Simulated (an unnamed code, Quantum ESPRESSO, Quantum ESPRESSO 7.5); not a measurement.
## 2H-MoSTe, 1 layer: biaxial strain by an ASE script

Aim: band edges, gap and stiffness of 2H-MoSTe, 1 layer under biaxial strain.

Calculated with Quantum ESPRESSO 7.5; plane-wave DFT, PBE, GBRV ultrasoft pseudopotentials (geometry by the unnamed code with PAW datasets; geometry under PBE).

### 1. The structure

The cell holds 3 atoms: 1 Te, 1 Mo and 1 S. Cell: a = 3.365 Å, b = 3.365 Å, c = 18.499 Å, α = 90.0°, β = 90.0°, γ = 120.0°. It derives from MoSTe. Vacuum lies along c.

As a file:

```cif
data_structure
_symmetry_space_group_name_H-M 'P 1'
_symmetry_Int_Tables_number 1
_cell_length_a 3.3650
_cell_length_b 3.3650
_cell_length_c 18.4994
_cell_angle_alpha 90.000
_cell_angle_beta 90.000
_cell_angle_gamma 120.000
_cell_volume 181.41
loop_
_atom_site_label
_atom_site_type_symbol
_atom_site_fract_x
_atom_site_fract_y
_atom_site_fract_z
_atom_site_occupancy
Te1 Te 0.33333 0.66667 0.40542 1
Mo2 Mo 0.00000 0.00000 0.51336 1
S3 S 0.33333 0.66667 0.59458 1
```

This sheet is a model structure: its symmetry is held, and its stability is not tested here.

### 2. Relaxation with the unnamed code

The geometry comes first, from a plane-wave PAW code, so that the later runs on this slab share one structure.

The input, input.yaml:

```yaml
crystal:
  lattice:
    - [3.365, 0.0, 0.0]
    - [-1.6825, 2.9141754837, 0.0]
    - [0.0, 0.0, 18.4993515543]
  atoms:
    - { symbol: Te, position: [0.3333333333, 0.6666666667, 0.4054196158] }
    - { symbol: Mo, position: [0.0, 0.0, 0.5133609359] }
    - { symbol: S, position: [0.3333333333, 0.6666666667, 0.5945803842] }
kpoints:
  mp_grid: { grid: [12, 12, 1] }
hamiltonian:
  xc: pbe
scf:
  occupations: { method: fermi_dirac, width: 0.05 }
  convergence: { dr2_threshold: 1.0e-08 }
efield:
  axis: 3
  dipole_correction: true
  ramp_position: 0.97
  ramp_width: 0.04
relax:
  f_tol: 0.01
  cell: { fix: [c, alpha, beta] }
output:
  write_potential: true
  write_density: true
  volumetric_format: npy
```

On the command line:

```console
$ dft run input.yaml --threads 2 --pin off --max-ram 4096MiB --backend cpu --events-out ev --progress --plain --runs-dir out
```

Numbers of over 12 decimals in the logs are rounded to 6 here.

The log of the run:

```text
Warning: relax.cell: scf.convergence.dr2_threshold = 1e-8 eV is looser than the 3e-10 eV advised for a relaxation that steers and ends on the stress (1e-10 eV for each atom of the cell: 3). What an SCF threshold leaves in a stress goes as its square root, and in the free energy as the threshold itself, and one threshold admits the most on a small cell: [figures from the program's tests cut] Set scf.convergence.dr2_threshold to 3e-10 eV or tighter. The threshold is an SCF's pass mark: one that does not reach it within its budget of iterations ends unconverged, or closes short of it on a stop that the run arms, and scf.convergence.dr2_threshold's page says what that costs each kind of run
Engine: dft, aarch64-unknown-linux-gnu
Pseudopotentials: kind: paw
Pseudopotential: Te, paw, valence charge 16, recommended cutoff 420 eV (normal), Te.paw
Pseudopotential: Mo, paw, valence charge 14, recommended cutoff 420 eV (normal), Mo.paw
Pseudopotential: S, paw, valence charge 6, recommended cutoff 420 eV (normal), S.paw
Functional definition: PBE
  parameter kappa = 0.804
  parameter beta = 0.066725
  exchange = pbe_x(kappa = kappa, mu = beta*pi^2/3)
  correlation = pbe_c(beta = beta)
Crystal: 3 atoms, lattice volume = 181.408 Å³
Basis set: ecut = 420 eV, 3553 PW (Γ), exchange–correlation on 48×48×250 points (8 copies of the dense FFT grid, shifted against one another)
Bands: 22, of which v1, the nominal top of the filled ones, is band 18 counted from 1 (17 counted from 0)
Symmetry: 6 space group operations
Space group: P3m1 (ITA 156), of the structure as read, at distance tolerance 5.7e-5 Å
k-points: 19 of 144 (time reversal used)
Non-local potential: Te, projectors of the file, l = 0: 2, l = 1: 2, l = 2: 2, l = 3: 2
Non-local potential: Mo, projectors of the file, l = 0: 3, l = 1: 2, l = 2: 2, l = 3: 1
Non-local potential: S, projectors of the file, l = 0: 2, l = 1: 2, l = 2: 2
PAW form: soft (Blöchl's): semilocal exchange-correlation on the pseudo side does not see the compensation charge
PAW one-centre angular grid: Te, 590 points (default); XC on 64 Gauss nodes
PAW one-centre angular grid: Mo, 590 points (default); XC on 64 Gauss nodes
PAW one-centre angular grid: S, 110 points (default); XC on 64 Gauss nodes
Initial density: superposition of atomic densities (neutral atoms: chi_scale 0, normalization atom), corrected by the library's trained network
Initial wavefunctions: pseudopotential atomic-orbital guess
Functional: x = pbe(κ = 0.804, μ = 0.219515), c = pbe(β = 0.066725)
SCF iter   1: F=—  HF=-12839.508074 eV  |F-HF|=—  |Δ(HF+E_count)|=         —  Δρ=3.62e-3  dr2=3.98e-2  ethr=1.77e-3  p=-0.077 e·Å  D=-7.64e-2 V/Å  ΔV_dip=1.41 eV  dr2_dipole=4.18e-3  V_vac-E_F(+/−)=5.41/3.99 eV  ⟨swp⟩=9.2  Hψ=2393  notcnv=0
efield: sawtooth ramp at fractional position 0.9700 (set: `efield.ramp_position`, or a place that a band, a saddle search or an elastic batch's reference lends), width 0.0400; the density the first Hamiltonian is built on has a dipole p = -0.077 e·Å; the dipole correction subtracts the counter field D = -7.64e-2 V/Å, which shifts the + side's vacuum level by +1.41 eV against the − side's; the planar-averaged density in the ramp window peaks in size at 6.5e-5 e/Å³
preconditioner: auto → none  [insulator: Δε(μ)=0.967 eV  Ē_g=7.107 eV  σ=0.050 eV  W_gap=1.00  n_scr=12 (ndim 8)  ℏωp=11.7 eV  f_vac=0.615  D(μ)=0.00/eV (n_scr^D=0)  ε∞_Penn≈3.7]
SCF iter   2: F=—  HF=-12839.589109 eV  |F-HF|=—  |Δ(HF+E_count)|=   8.10e-2  Δρ=6.83e-3  dr2=8.63e-1  ethr=1.11e-4  p=-0.031 e·Å  D=-3.07e-2 V/Å  ΔV_dip=0.57 eV  dr2_dipole=2.58e-1  V_vac-E_F(+/−)=5.14/4.57 eV  ⟨swp⟩=4.1  Hψ=1184  notcnv=0
SCF iter   3: F=—  HF=-12839.513064 eV  |F-HF|=—  |Δ(HF+E_count)|=   7.60e-2  Δρ=1.77e-3  dr2=2.96e-2  ethr=1.11e-4  p=-0.092 e·Å  D=-9.21e-2 V/Å  ΔV_dip=1.70 eV  dr2_dipole=9.34e-3  V_vac-E_F(+/−)=5.50/3.79 eV  ⟨swp⟩=3.9  Hψ=982  notcnv=0
SCF iter   4: F=—  HF=-12839.511828 eV  |F-HF|=—  |Δ(HF+E_count)|=   1.24e-3  Δρ=9.16e-4  dr2=2.07e-3  ethr=8.21e-5  p=-0.081 e·Å  D=-8.12e-2 V/Å  ΔV_dip=1.50 eV  dr2_dipole=1.95e-6  V_vac-E_F(+/−)=5.39/3.89 eV  ⟨swp⟩=1.6  Hψ=583  notcnv=0
SCF iter   5: F=—  HF=-12839.512350 eV  |F-HF|=—  |Δ(HF+E_count)|=   5.22e-4  Δρ=7.11e-4  dr2=2.65e-3  ethr=5.75e-6  p=-0.085 e·Å  D=-8.44e-2 V/Å  ΔV_dip=1.56 eV  dr2_dipole=6.54e-5  V_vac-E_F(+/−)=5.45/3.89 eV  ⟨swp⟩=2.0  Hψ=550  notcnv=0
SCF iter   6: F=—  HF=-12839.512180 eV  |F-HF|=—  |Δ(HF+E_count)|=   1.70e-4  Δρ=1.43e-4  dr2=1.70e-5  ethr=5.75e-6  p=-0.084 e·Å  D=-8.36e-2 V/Å  ΔV_dip=1.55 eV  dr2_dipole=3.89e-7  V_vac-E_F(+/−)=5.42/3.87 eV  ⟨swp⟩=2.0  Hψ=506  notcnv=0
SCF iter   7: F=—  HF=-12839.512172 eV  |F-HF|=—  |Δ(HF+E_count)|=   8.37e-6  Δρ=2.78e-5  dr2=1.05e-6  ethr=4.73e-8  p=-0.084 e·Å  D=-8.36e-2 V/Å  ΔV_dip=1.55 eV  dr2_dipole=1.88e-7  V_vac-E_F(+/−)=5.42/3.87 eV  ⟨swp⟩=3.4  Hψ=923  notcnv=0
SCF iter   8: F=—  HF=-12839.512065 eV  |F-HF|=—  |Δ(HF+E_count)|=   1.07e-4  Δρ=7.13e-6  dr2=6.08e-8  ethr=2.92e-9  p=-0.084 e·Å  D=-8.35e-2 V/Å  ΔV_dip=1.54 eV  dr2_dipole=1.19e-8  V_vac-E_F(+/−)=5.42/3.87 eV  ⟨swp⟩=2.0  Hψ=562  notcnv=0
SCF iter   9: F=-12839.512065 eV  HF=-12839.512065 eV  |F-HF|=4.84e-8  |Δ(HF+E_count)|=   1.93e-7  Δρ=1.83e-6  dr2=4.99e-9  ethr=2.78e-11  p=-0.084 e·Å  D=-8.34e-2 V/Å  ΔV_dip=1.54 eV  dr2_dipole=3.87e-10  V_vac-E_F(+/−)=5.42/3.88 eV  ⟨swp⟩=10.1  Hψ=2946  notcnv=0
SCF 1 converged in 9 iterations: F = -12839.512065 eV  dr2 = 4.99e-9
  greatest PAW one-centre occupation: 0.998 electrons in one spin orbital (limit 2), on the Mo atom at site 1 (counted from 0), in its partial waves of l = 0
relax step   1: F+E_penalty+E_count = -12839.51206477 eV  Δ(F+E_penalty+E_count) = +0.000e0 eV  max|allowed force component| = 1.018e0 eV/Å  Δτ_max = 0.0000 Å  P = -1.418 GPa  Ω = 181.408 Å³  fix = [c, alpha, beta]  reactions: c -2.534 GPa  (9 SCF iters, accepted)
Crystal: 3 atoms, lattice volume = 182.270 Å³
Initial density: handed on by an earlier stage of this run
Initial wavefunctions: those handed on with the density
iter 1 solved again at ethr=4.69e-4 eV; its pass at ethr=3.10e-3 eV (dr2=1.69e-1 eV) is discarded
SCF iter   1: F=—  HF=-12839.384533 eV  |F-HF|=—  |Δ(HF+E_count)|=         —  Δρ=7.91e-3  dr2=1.71e-1  ethr=4.69e-4  p=-0.084 e·Å  D=-8.34e-2 V/Å  ΔV_dip=1.54 eV  dr2_dipole=6.98e-3  V_vac-E_F(+/−)=5.60/4.05 eV  ⟨swp⟩=1.2  Hψ=2787  notcnv=0
[...]
SCF iter   9: F=—  HF=-12839.566844 eV  |F-HF|=—  |Δ(HF+E_count)|=   7.47e-9  Δρ=3.47e-6  dr2=1.41e-8  ethr=4.25e-10  p=-0.081 e·Å  D=-8.07e-2 V/Å  ΔV_dip=1.49 eV  dr2_dipole=8.35e-10  V_vac-E_F(+/−)=5.35/3.86 eV  ⟨swp⟩=2.4  Hψ=805  notcnv=0
SCF iter  10: F=-12839.566844 eV  HF=-12839.566844 eV  |F-HF|=1.48e-9  |Δ(HF+E_count)|=  4.37e-10  Δρ=1.10e-6  dr2=2.46e-9  ethr=2.78e-11  p=-0.081 e·Å  D=-8.07e-2 V/Å  ΔV_dip=1.49 eV  dr2_dipole=8.97e-11  V_vac-E_F(+/−)=5.35/3.86 eV  ⟨swp⟩=9.8  Hψ=2791  notcnv=0
SCF 3 converged in 10 iterations: F = -12839.566844 eV  dr2 = 2.46e-9
relax step   3: F+E_penalty+E_count = -12839.56684392 eV  Δ(F+E_penalty+E_count) = -5.478e-2 eV  max|allowed force component| = 2.446e-1 eV/Å  Δτ_max = 0.0593 Å  P = -0.351 GPa  Ω = 182.093 Å³  energy of the carried Pulay correction = -3.815e-5 eV  fix = [c, alpha, beta]  reactions: c -0.511 GPa  (10 SCF iters, accepted)
[...]
relax step   4: F+E_penalty+E_count = -12839.56955433 eV  Δ(F+E_penalty+E_count) = -2.710e-3 eV  max|allowed force component| = 3.693e-2 eV/Å  Δτ_max = 0.0144 Å  P = +0.067 GPa  Ω = 181.465 Å³  energy of the carried Pulay correction = -3.157e-6 eV  fix = [c, alpha, beta]  reactions: c +0.076 GPa  (8 SCF iters, accepted)
[...]
relax step   5: F+E_penalty+E_count = -12839.56961902 eV  Δ(F+E_penalty+E_count) = -6.469e-5 eV  max|allowed force component| = 3.241e-3 eV/Å  Δτ_max = 0.0015 Å  P = -0.001 GPa  Ω = 181.653 Å³  energy of the carried Pulay correction = -1.367e-5 eV  fix = [c, alpha, beta]  reactions: c +0.001 GPa  (7 SCF iters, accepted)
Initial wavefunctions: pseudopotential atomic-orbital guess (no wavefunctions were taken with the density)
iter 1 solved again at ethr=1.22e-7 eV; its pass at ethr=3.10e-3 eV (dr2=4.40e-5 eV) is discarded
SCF iter   1: F=—  HF=-12839.569542 eV  |F-HF|=—  |Δ(HF+E_count)|=         —  Δρ=2.55e-5  dr2=2.74e-8  ethr=1.22e-7  p=-0.080 e·Å  D=-7.98e-2 V/Å  ΔV_dip=1.48 eV  dr2_dipole=5.03e-12  V_vac-E_F(+/−)=5.35/3.87 eV  ⟨swp⟩=5.1  Hψ=4059  notcnv=0
efield: sawtooth ramp at fractional position 0.9700 (set: `efield.ramp_position`, or a place that a band, a saddle search or an elastic batch's reference lends), width 0.0400; the density the first Hamiltonian is built on has a dipole p = -0.080 e·Å; the dipole correction subtracts the counter field D = -7.98e-2 V/Å, which shifts the + side's vacuum level by +1.48 eV against the − side's; the planar-averaged density in the ramp window peaks in size at 5.2e-6 e/Å³
preconditioner: auto → none  [insulator: Δε(μ)=1.000 eV  Ē_g=7.282 eV  σ=0.050 eV  W_gap=1.00  n_scr=12 (ndim 8)  ℏωp=11.7 eV  f_vac=0.621  D(μ)=0.00/eV (n_scr^D=0)  ε∞_Penn≈3.6]
SCF iter   2: F=—  HF=-12839.569561 eV  |F-HF|=—  |Δ(HF+E_count)|=   1.90e-5  Δρ=1.28e-5  dr2=1.69e-8  ethr=7.62e-11  p=-0.080 e·Å  D=-7.98e-2 V/Å  ΔV_dip=1.48 eV  dr2_dipole=1.54e-9  V_vac-E_F(+/−)=5.35/3.87 eV  ⟨swp⟩=3.5  Hψ=1007  notcnv=0
SCF iter   3: F=—  HF=-12839.569618 eV  |F-HF|=—  |Δ(HF+E_count)|=   5.66e-5  Δρ=6.97e-6  dr2=3.58e-7  ethr=4.71e-11  p=-0.080 e·Å  D=-7.97e-2 V/Å  ΔV_dip=1.47 eV  dr2_dipole=8.35e-8  V_vac-E_F(+/−)=5.35/3.87 eV  ⟨swp⟩=3.4  Hψ=882  notcnv=0  recentre
SCF iter   4: F=—  HF=-12839.569632 eV  |F-HF|=—  |Δ(HF+E_count)|=   1.45e-5  Δρ=1.76e-6  dr2=1.20e-8  ethr=4.71e-11  p=-0.080 e·Å  D=-7.98e-2 V/Å  ΔV_dip=1.48 eV  dr2_dipole=2.92e-9  V_vac-E_F(+/−)=5.35/3.87 eV  ⟨swp⟩=4.0  Hψ=897  notcnv=0
SCF iter   5: F=-12839.569635 eV  HF=-12839.569633 eV  |F-HF|=2.02e-6  |Δ(HF+E_count)|=   1.07e-6  Δρ=1.08e-6  dr2=7.82e-10  ethr=2.78e-11  p=-0.080 e·Å  D=-7.98e-2 V/Å  ΔV_dip=1.48 eV  dr2_dipole=3.07e-11  V_vac-E_F(+/−)=5.35/3.87 eV  ⟨swp⟩=10.9  Hψ=2788  notcnv=0
SCF 6 converged in 5 iterations: F = -12839.569635 eV  dr2 = 7.82e-10
relax step   6: F+E_penalty+E_count = -12839.56963527 eV  Δ(F+E_penalty+E_count) = -1.625e-5 eV  max|allowed force component| = 3.239e-3 eV/Å  Δτ_max = 0.0000 Å  P = -0.001 GPa  Ω = 181.653 Å³  fix = [c, alpha, beta]  reactions: c +0.001 GPa  stress off target by 2.03e-3 GPa on what of the cell is left free  SCF on the basis re-selected at this cell (its energy is not comparable with the rows above)  (5 SCF iters)
basis re-selected at this cell: Δ(F+E_penalty+E_count) = -1.625e-5 eV, ΔP = +0.000 GPa vs the last step (what re-selecting the basis moved, of the pressure what is left beyond the Pulay correction that the steps carried, after the strain that the cell walked since its last selection, with what the two solves' SCF thresholds leave and, on support functions, any second-order correction that the steps lacked; it is no m [...]
WARN: The input density's exchange-correlation potential varies sharply where the density is thin. Do not read a vacuum level from v_tot or v_xc, or from such a field of the output density. On a cell that repeats whose density bears no net charge and no dipole along the vacuum's axis use v_es (v_loc + v_h of the components); under efield.dipole_correction with no amplitude use v_es + v_field, which holds any external [...]
SCF converged after 5 iterations
Free energy (F): -12839.569635 eV
Harris-Foulkes:  -12839.569633 eV  (|F-HF|=2.02e-6)
Internal energy: -12839.569632 eV  (E = F + TS)
E sigma→0 (E₀):  -12839.569634 eV
Entropy (-TS):   -0.000003 eV (-0.001 meV/atom)
Fermi energy:    1.351765 eV
Dipole field:    D = -0.079764 V/Å  (p = -0.080073 e·Å, saw-weighted, corrected)
Work function:   Φ+ = 5.3478 eV   Φ− = 3.8722 eV
Levels:          The Fermi level and band energies are counted from a zero that moves with the ramp; work functions are not
--- Per-component energies (eV) ---
  E_band       = -759.548963
  E_kinetic    = 728.676713
  E_local      = -22548.008379  (includes V_loc(G=0)·N_el)
  E_nonlocal   = -138.678733
  E_hartree    = 11074.429814
  E_xc         = -404.992997
  E_vxc        = -420.752496  (∫ρ·V_xc dr)
  E_paw        = -8464.140105  (= ΣΔE_a)
  E_vpaw       = -529.112750  (= ΣTr[D̂ρ^β])
  E_aug_tail   = -0.000139  (compensation charges beyond the density's cutoff)
  E_efield     = 0.003193  (sawtooth field / dipole correction)
  E_vefield    = -0.537617  (∫n·V_field dr)
  E_ewald      = 6913.141000
  E_smearing   = -0.000003  (= −TS)
  E_closure    = 0.000000  (closes the sum)
  Σ components = -12839.569635   (vs F -12839.569635, Δ=0.00e0)
--- Forces (eV/Å), atoms counted from 1 ---
  atom   1  Te    -0.00000000     0.00000000     0.00108014
  atom   2  Mo     0.00000000    -0.00000000    -0.00324021
  atom   3  S      0.00000000     0.00000000     0.00215589
  max |Σ_I F_I| component: 4.17e-6 eV/Å
--- Stress (GPa, compression-positive) ---
       -0.002031       0.000000      -0.000000
        0.000000      -0.002031       0.000000
       -0.000000       0.000000       0.000986
  P = ⅓ Tr σ = -0.0010 GPa (-0.010 kbar)
--- Band table (eV; the first three rows and the last of 19) ---
  k-point 0: bands = [... 14 lower, -1.6873, -0.2109, -0.2109, 0.8501, 3.2937, 3.2937, 4.3246, 4.3246]
  k-point 1: bands = [... 14 lower, -1.5743, -0.3494, -0.2952, 0.8143, 3.1614, 3.3482, 3.7075, 4.1940]
  k-point 2: bands = [... 14 lower, -1.6860, -0.6961, -0.4266, 0.5932, 2.6580, 3.1655, 3.2599, 4.1042]
  k-point 18: bands = [... 14 lower, -2.6378, -2.3167, -1.2662, 0.4488, 1.8506, 2.9258, 3.5812, 4.8712]
--- Relaxed structure (5 steps of the walk, 4 accepted, 1 SCFs on fresh bases) ---
  F+E_penalty+E_count = -12839.56963527 eV   max|allowed force component| = 3.239e-3 eV/Å   (the final SCF, on the basis selected at the relaxed cell)
  cell:  # Å, volume = 181.6535 Å³
    - [3.367273, 0.0, 0]
    - [-1.683636, 2.916144, 0]
    - [0, 0, 18.4993515543]
  atoms:
    - { symbol: Te, position: [0.333333, 0.666667, 0.409324] }
    - { symbol: Mo, position: [-4.560942286990888e-19, -3.700743415524895e-17, 0.512240] }
    - { symbol: S, position: [0.333333, 0.666667, 0.591797] }
```

Wall time 18 s (2 threads of Arm Neoverse V2, shared host); peak memory 0.43 GiB; 34 s of CPU time.

Step by step:

| step | energy less that of the first step (eV) | largest force component (eV/Å) | pressure (GPa) | volume (Å³) |
| --- | --- | --- | --- | --- |
| 1 | 0.0000 | 1.0177 | -1.42 | 181.41 |
| 2 | 0.1531 | 2.6157 | 2.80 | 182.27 |
| 3 | -0.0548 | 0.2446 | -0.35 | 182.09 |
| 4 | -0.0575 | 0.0369 | 0.07 | 181.46 |
| 5 | -0.0576 | 0.0032 | 0.00 | 181.65 |
| 6* | -0.0576 | 0.0032 | 0.00 | 181.65 |

Relaxation steps marked * repeat the geometry before them on a plane-wave basis chosen anew for their cell, so energy and pressure can jump there. Relaxation step 2 was tried and not accepted.

```csv
cell as run,before,after,change
a (Å),3.365,3.367,+0.1 %
b (Å),3.365,3.367,+0.1 %
```

The atoms that moved most (Å, along periodic axes as changes of fractional coordinates times the final cell, across vacuum about the mean position):

```csv
atom,dx,dy,dz,length
Te1,0.000,0.000,0.072,0.072
S3,0.000,0.000,-0.051,0.051
Mo2,0.000,0.000,-0.021,0.021
```

The relaxed structure:

```cif
data_structure
_symmetry_space_group_name_H-M 'P 1'
_symmetry_Int_Tables_number 1
_cell_length_a 3.3673
_cell_length_b 3.3673
_cell_length_c 18.4994
_cell_angle_alpha 90.000
_cell_angle_beta 90.000
_cell_angle_gamma 120.000
_cell_volume 181.65
loop_
_atom_site_label
_atom_site_type_symbol
_atom_site_fract_x
_atom_site_fract_y
_atom_site_fract_z
_atom_site_occupancy
Te1 Te 0.33333 0.66667 0.40932 1
Mo2 Mo 0.00000 0.00000 0.51224 1
S3 S 0.33333 0.66667 0.59180 1
```

Numbers from this step:

- free energy: -12839.5696 eV
- Fermi energy: 1.352 eV
- gap by band count: 1.000 eV
- symmetry operations: 6
- dipole along the normal: -0.08007 e·Å
- vacuum level at the upper face over a Fermi level inside the gap: 5.348 eV
- vacuum level at the lower face over a Fermi level inside the gap: 3.872 eV

(Part 1 of 2 ends here.)

[Logs are printed without paths, hosts, clocks, repeated set-up lines and the standing remarks that a program may print on its own settings, such as how far it seeks lower states.]

[Hosts, paths, dates, database ids (printed as entryN), source tags and the programs' standing remarks are cut or masked in the printed files.]

[Maps of the electrostatic potential energy from the unnamed code leave out the sawtooth potential of an applied field or a dipole correction, so their vacuum need not be flat; planar profiles and work functions include it.]
